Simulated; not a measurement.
## 1T-NiTe2 5 layers, AA: dipole of the cell against applied field, fitted and tested on a withheld row

System: 1T-NiTe2 5 layers, AA, 10 Te and 5 Ni in the cell. Cell as run: a = 3.779, b = 3.779, c = 41.137 Å, angles 90.0, 90.0, 120.0°, 15 atoms. From the study “5-layer 1T-NiTe2 (AA) in a perpendicular field”.

Method: plane-wave DFT, LDA, built-in PAW; response to a field along the normal, atoms held. The program's warnings: xc potential rough in thin density. There is no gap over 0.03 eV, with or without the field. The main runs have no spin polarisation; a magnetic state could lie lower and would change these results. Spin-orbit coupling is left out, which matters for the bands of elements this heavy.

Results; the value marked ? is withheld:

```csv
applied field (V/Å),dipole of the cell (e·Å)
-0.25,?
-0.03,-0.0534
0,0.0000
0.03,0.0534
0.15,0.2670
0.25,0.4450
```

What dipole of the cell should the row at applied field = -0.25 V/Å hold? Fit a suitable law to the other rows.

**Law.** In a weak field the induced dipole is proportional to the field, so the points should lie on a straight line whose intercept is the permanent dipole. In symbols, p = c0 + c1 F, with dipole of the cell in e·Å.

**Fit.** Least squares on 5 rows: the means are 0.08 for F and 0.1424 for the value; the sums about the means are Sxx = 0.0548 and Sxy = 0.097544. So c1 = Sxy/Sxx = 1.78 and c0 = 0.1424 − c1 × 0.08 = 0.

```csv
applied field (V/Å),computed,fit,computed − fit
-0.03,-0.0534,-0.05340,0.00000
0,0.0000,0.00000,0.00000
0.03,0.0534,0.05340,0.00000
0.15,0.2670,0.26700,0.00000
0.25,0.4450,0.44500,0.00000
```

The slope, 1.78 e Å²/V, is the response of the cell; times 14.40 eV Å it is a polarisability volume α of 25.6 Å³. Over the cell's area of 12.37 Å², 4πα/A = 26 Å, which in a slab model is d (1 − 1/ε).

**Prediction.** At applied field = -0.25 V/Å the law predicts -0.44500 e·Å. The computed value is -0.4450 e·Å, within one unit of its last digit of the prediction. The row lies beyond the fitted rows, so this is an extrapolation. The miss is of the size of the rounding of the printed values.

Wall times in the study that this comes from, which may hold more runs than are used here (LDA, NiTe2, 15 atoms, k-mesh 12×12×1, cutoff 420 eV), all on 4 threads of Arm Neoverse V1, shared host:

| run | runs | wall time |
| --- | --- | --- |
| SCF, bands and DOS | 2 | 3.4 to 3.8 min each |
| SCF and bands | 4 | 3.3 to 3.4 min each |

[Logs are printed without paths, hosts, clocks, repeated set-up lines and the standing remarks that a program may print on its own settings, such as how far it seeks lower states.]

[Hosts, paths, dates, database ids (printed as entryN), source tags and the programs' standing remarks are cut or masked in the printed files.]

[Maps of the electrostatic potential energy from the program leave out the sawtooth potential of an applied field or a dipole correction, so their vacuum need not be flat; planar profiles and work functions include it.]
